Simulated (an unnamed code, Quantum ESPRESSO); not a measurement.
# honeycomb AlP, 1 layer: response to a perpendicular field, part 2 of 6

Aim: how honeycomb AlP, 1 layer screens a field along its normal, and what the field does to its bands.

Quantum ESPRESSO 7.5; plane-wave DFT, PBE, SG15 norm-conserving pseudopotentials; geometry and cross-check by the unnamed code with PAW datasets.

So far: Set-up; Relaxation with the unnamed code.

### Step 3. Self-consistent run: no field

The zero-field run is the reference. tefield and dipfield are on already, so that all runs share k-points and boundary.

Level of this step: plane-wave DFT, PBE, SG15 norm-conserving pseudopotentials (Quantum ESPRESSO 7.5).

File f0.in:

```
&control
  prefix = 'f0'
  outdir = './out'
  pseudo_dir = './pseudo'
  calculation = 'scf'
  tprnfor = .true.
  tefield = .true.
  dipfield = .true.
/
&system
  ibrav = 0
  nat = 2
  ntyp = 2
  ecutwfc = 60
  ecutrho = 240
  occupations = 'smearing'
  smearing = 'fd'
  degauss = 0.004
  edir = 3
  emaxpos = 0.97
  eopreg = 0.04
  eamp = 0.0
/
&electrons
  conv_thr = 1e-09
  mixing_beta = 0.4
  electron_maxstep = 120
  mixing_mode = 'plain'
/
ATOMIC_SPECIES
  P   30.9738  P_ONCV_PBE-1.2.upf
  Al  26.9815  Al_ONCV_PBE-1.2.upf
CELL_PARAMETERS angstrom
  3.94040892191004 0.00000000000000 0.00000000000000
  -1.97020446095502 3.41249422767295 0.00000000000000
  0.00000000000000 0.00000000000000 17.30000000000000
ATOMIC_POSITIONS crystal
  P   0.666666666667 0.333333333333 0.499544356160
  Al  0.333333333333 0.666666666667 0.500455643840
K_POINTS automatic
  12 12 1 0 0 0
```

Command:

```sh
OMP_NUM_THREADS=1 mpirun -n 4 pw.x -nk 4 -in f0.in > f0.out
```

Log:

```text
Program PWSCF v.7.5 starts
[citation notice left out]

     Parallel version (MPI & OpenMP), running on       4 processor cores
     Number of MPI processes:                 4
     Threads/MPI process:                     1

     MPI processes distributed on     1 nodes
[...]
Current dimensions of program PWSCF are:
     Max number of different atomic species (ntypx) = 10
     Max number of k-points (npk) =  40000
     Max angular momentum in pseudopotentials (lmaxx) =  4
     Presently no symmetry can be used with electric field

     K-points division:     npool     =       4
     Subspace diagonalization in iterative solution of the eigenvalue problem:
     a serial algorithm will be used

     G-vector sticks info
     --------------------
     sticks:   dense  smooth     PW     G-vecs:    dense   smooth      PW
     Sum         925     925    283                98753    98753   16787

     Using Slab Decomposition

     bravais-lattice index     =            0
     lattice parameter (alat)  =       7.4463  a.u.
     unit-cell volume          =    1569.8419 (a.u.)^3
     number of atoms/cell      =            2
     number of atomic types    =            2
     number of electrons       =        16.00
     number of Kohn-Sham states=           12
     kinetic-energy cutoff     =      60.0000  Ry
     charge density cutoff     =     240.0000  Ry
     scf convergence threshold =      1.0E-09
     mixing beta               =       0.4000
     number of iterations used =            8  plain     mixing
     Exchange-correlation= PBE
                           (   1   4   3   4   0   0   0)

     celldm(1)=   7.446294  celldm(2)=   0.000000  celldm(3)=   0.000000
     celldm(4)=   0.000000  celldm(5)=   0.000000  celldm(6)=   0.000000

     crystal axes: (cart. coord. in units of alat)
               a(1) = (   1.000000   0.000000   0.000000 )
               a(2) = (  -0.500000   0.866025   0.000000 )
               a(3) = (   0.000000   0.000000   4.390407 )

     reciprocal axes: (cart. coord. in units 2 pi/alat)
               b(1) = (  1.000000  0.577350 -0.000000 )
               b(2) = (  0.000000  1.154701  0.000000 )
               b(3) = (  0.000000 -0.000000  0.227769 )

     PseudoPot. # 1 for P  read from file:
     ./pseudo/P_ONCV_PBE-1.2.upf
     Pseudo is Norm-conserving, Zval =  5.0
     Generated using ONCVPSP code by D. R. Hamann
     Using radial grid of  602 points,  4 beta functions with:
                l(1) =   0
                l(2) =   0
                l(3) =   1
                l(4) =   1

     PseudoPot. # 2 for Al read from file:
     ./pseudo/Al_ONCV_PBE-1.2.upf
     Pseudo is Norm-conserving, Zval = 11.0
     Generated using ONCVPSP code by D. R. Hamann
     Using radial grid of  602 points,  4 beta functions with:
                l(1) =   0
                l(2) =   0
                l(3) =   1
                l(4) =   1

     atomic species   valence    mass     pseudopotential
     P                 5.00    30.97380     P ( 1.00)
     Al               11.00    26.98150     Al( 1.00)

     No symmetry found

   Cartesian axes

     site n.     atom                  positions (alat units)
         1        P      tau(   1) = (   0.5000000   0.2886751   2.1932032  )
         2        Al     tau(   2) = (  -0.0000000   0.5773503   2.1972041  )

     number of k points=    74  Fermi-Dirac smearing, width (Ry)=  0.0040
                       cart. coord. in units 2pi/alat
        k(    1) = (   0.0000000   0.0000000   0.0000000), wk =   0.0138889
        k(    2) = (   0.0000000   0.0962250   0.0000000), wk =   0.0277778
        k(    3) = (   0.0000000   0.1924501   0.0000000), wk =   0.0277778
        k(    4) = (   0.0000000   0.2886751   0.0000000), wk =   0.0277778
        k(    5) = (   0.0000000   0.3849002   0.0000000), wk =   0.0277778
        k(    6) = (   0.0000000   0.4811252   0.0000000), wk =   0.0277778
        k(    7) = (   0.0000000  -0.5773503   0.0000000), wk =   0.0138889
        k(    8) = (   0.0833333   0.0481125   0.0000000), wk =   0.0277778
        k(    9) = (   0.0833333   0.1443376   0.0000000), wk =   0.0277778
        k(   10) = (   0.0833333   0.2405626   0.0000000), wk =   0.0277778
[...]
k(   74) = (  -0.5000000  -0.8660254   0.0000000), wk =   0.0138889

     Dense  grid:    98753 G-vectors     FFT dimensions: (  40,  40, 162)

     Initial potential from superposition of free atoms

     starting charge      15.8961, renormalised to      16.0000

     negative rho (up, down):  3.845E-04 0.000E+00

     Adding external electric field

     Computed dipole along edir(3) :
        Dipole                0.0003 Ry au,          0.0008 Debye
        Dipole field          0.0000 Ry au,

        Potential amp.       -0.0002 Ry
        Total length         31.3846 bohr

     Starting wfcs are random

     Self-consistent Calculation

     iteration #  1     ecut=    60.00 Ry     beta= 0.40
     Davidson diagonalization with overlap
     ethr =  1.00E-02,  avg # of iterations = 10.5

     negative rho (up, down):  6.521E-06 0.000E+00

     Adding external electric field

     Computed dipole along edir(3) :
        Dipole                0.0135 Ry au,          0.0343 Debye
        Dipole field          0.0001 Ry au,

        Potential amp.       -0.0068 Ry
        Total length         31.3846 bohr

     total energy              =    -151.58787882 Ry
     estimated scf accuracy    <       0.16479111 Ry

     iteration #  2     ecut=    60.00 Ry     beta= 0.40
[...]
negative rho (up, down):  6.114E-07 0.000E+00

[...]
Dipole                0.0003 Ry au,          0.0006 Debye
[...]
total energy              =    -151.61736645 Ry
     estimated scf accuracy    <       0.01330592 Ry

     iteration #  3     ecut=    60.00 Ry     beta= 0.40
[...]
Dipole                0.0200 Ry au,          0.0509 Debye
[...]
total energy              =    -151.61880621 Ry
     estimated scf accuracy    <       0.00339569 Ry

     iteration #  4     ecut=    60.00 Ry     beta= 0.40
[...]
Dipole                0.0060 Ry au,          0.0153 Debye
[...]
total energy              =    -151.61899961 Ry
     estimated scf accuracy    <       0.00031130 Ry

     iteration #  5     ecut=    60.00 Ry     beta= 0.40
[...]
Dipole                0.0050 Ry au,          0.0126 Debye
[...]
total energy              =    -151.61900470 Ry
     estimated scf accuracy    <       0.00005179 Ry

     iteration #  6     ecut=    60.00 Ry     beta= 0.40
[...]
Dipole                0.0057 Ry au,          0.0145 Debye
[...]
total energy              =    -151.61901870 Ry
     estimated scf accuracy    <       0.00006583 Ry

     iteration #  7     ecut=    60.00 Ry     beta= 0.40
[...]
Dipole                0.0058 Ry au,          0.0148 Debye
[...]
total energy              =    -151.61902411 Ry
     estimated scf accuracy    <       0.00000424 Ry

     iteration #  8     ecut=    60.00 Ry     beta= 0.40
[...]
Dipole                0.0058 Ry au,          0.0147 Debye
[...]
total energy              =    -151.61902438 Ry
     estimated scf accuracy    <       0.00000049 Ry

     iteration #  9     ecut=    60.00 Ry     beta= 0.40
[...]
Dipole                0.0058 Ry au,          0.0148 Debye
[...]
total energy              =    -151.61902450 Ry
     estimated scf accuracy    <          2.4E-09 Ry

     iteration # 10     ecut=    60.00 Ry     beta= 0.40
[...]
Dipole                0.0058 Ry au,          0.0147 Debye
[...]
total energy              =    -151.61902450 Ry
     estimated scf accuracy    <          5.4E-09 Ry

     iteration # 11     ecut=    60.00 Ry     beta= 0.40
[...]
Dipole                0.0058 Ry au,          0.0148 Debye
[...]
End of self-consistent calculation

          k = 0.0000 0.0000 0.0000 ( 12255 PWs)   bands (ev):

  -106.1932 -67.8229 -67.6247 -67.6247 -13.8923  -5.1895  -4.2504  -4.2504
    -1.0093   1.1222   1.2560   1.2560

          k = 0.0000 0.0962 0.0000 ( 12304 PWs)   bands (ev):

  -106.1935 -67.8229 -67.6247 -67.6247 -13.8304  -5.1212  -4.7228  -4.3409
    -0.6372   1.1084   1.3202   1.5000

          k = 0.0000 0.1925 0.0000 ( 12298 PWs)   bands (ev):

  -106.1935 -67.8229 -67.6248 -67.6247 -13.6503  -5.6931  -4.9196  -4.5637
    -0.2257   1.0707   1.8516   1.9062

          k = 0.0000 0.2887 0.0000 ( 12310 PWs)   bands (ev):

  -106.1937 -67.8229 -67.6248 -67.6248 -13.3707  -6.7289  -4.8252  -4.5989
    -0.3792   1.2352   1.4737   2.8336

          k = 0.0000 0.3849 0.0000 ( 12342 PWs)   bands (ev):

  -106.1939 -67.8229 -67.6249 -67.6248 -13.0347  -7.6505  -5.0517  -4.1934
    -0.6804   0.3466   2.0914   3.3624

          k = 0.0000 0.4811 0.0000 ( 12326 PWs)   bands (ev):

  -106.1938 -67.8229 -67.6249 -67.6248 -12.7307  -8.3193  -5.2010  -3.7933
    -0.8981  -0.3920   2.8515   4.0478

[...]
the Fermi energy is    -2.1486 ev

!    total energy              =    -151.61902450 Ry
     estimated scf accuracy    <          2.7E-11 Ry
     smearing contrib. (-TS)   =      -0.00000000 Ry
     internal energy E=F+TS    =    -151.61902450 Ry

     The total energy is F=E-TS. E is the sum of the following terms:
     one-electron contribution =    -394.35882170 Ry
     hartree contribution      =     184.55577985 Ry
     xc contribution           =     -18.93509809 Ry
     ewald contribution        =      77.11911516 Ry
     electric field correction =       0.00000027 Ry

     convergence has been achieved in  11 iterations

     Forces acting on atoms (cartesian axes, Ry/au):

     atom    1 type  1   force =    -0.00000007   -0.00000005    0.00007844
     atom    2 type  2   force =     0.00000007    0.00000005   -0.00007844

     Total force =     0.000111     Total SCF correction =     0.000009

[...]
=------------------------------------------------------------------------------=
   JOB DONE.
=------------------------------------------------------------------------------=
```

Hardware: 4 MPI ranks of Arm Neoverse V2, shared host.

This step gave:

* free energy: -2062.8819 eV
* Fermi energy: -2.149 eV
* dipole along the normal: 0.003081 e·Å
* valence top, on the run's zero: -3.297 eV
* conduction bottom, on the run's zero: -1.009 eV
* gap by band count: 2.288 eV

The run needed 11 iterations to bring the estimated error under 1e-09 Ry.

### Step 4. Electrostatic potential

plot_num = 11 writes the bare and Hartree potential. It leaves out exchange and correlation, which fade slowly, so it flattens close to the surface.

File f0.pot.in:

```
&inputpp
  prefix = 'f0'
  outdir = './out'
  filplot = 'f0.pot.dat'
  plot_num = 11
/
```

Command:

```sh
OMP_NUM_THREADS=1 mpirun -n 4 pp.x -in f0.pot.in > f0.pot.out
```

This step gave:

- slope of the potential above: 8.25e-5 eV/Å
- upper vacuum line continued to the top atoms, over the valence top: 5.331 eV
- slope of the potential below: -6.03e-5 eV/Å
- lower vacuum line continued to the bottom atoms, over the valence top: 5.372 eV
- vacuum level at the upper face over the valence top of the mesh: 5.331 eV
- vacuum level at the lower face over the valence top of the mesh: 5.373 eV

The vacuum is flat to 0.1 meV/Å, so its level is well defined. Inside the slab the curve depends on the local part of the pseudopotentials; only the vacuum level has a meaning of its own.

[end of part 2 of 6]

[Logs are printed without paths, hosts, clocks, repeated set-up lines and the standing remarks that a program may print on its own settings, such as how far it seeks lower states.]

[Hosts, paths, dates, database ids (printed as entryN), source tags and the programs' standing remarks are cut or masked in the printed files.]

[Maps of the electrostatic potential energy from the unnamed code leave out the sawtooth potential of an applied field or a dipole correction, so their vacuum need not be flat; planar profiles and work functions include it.]
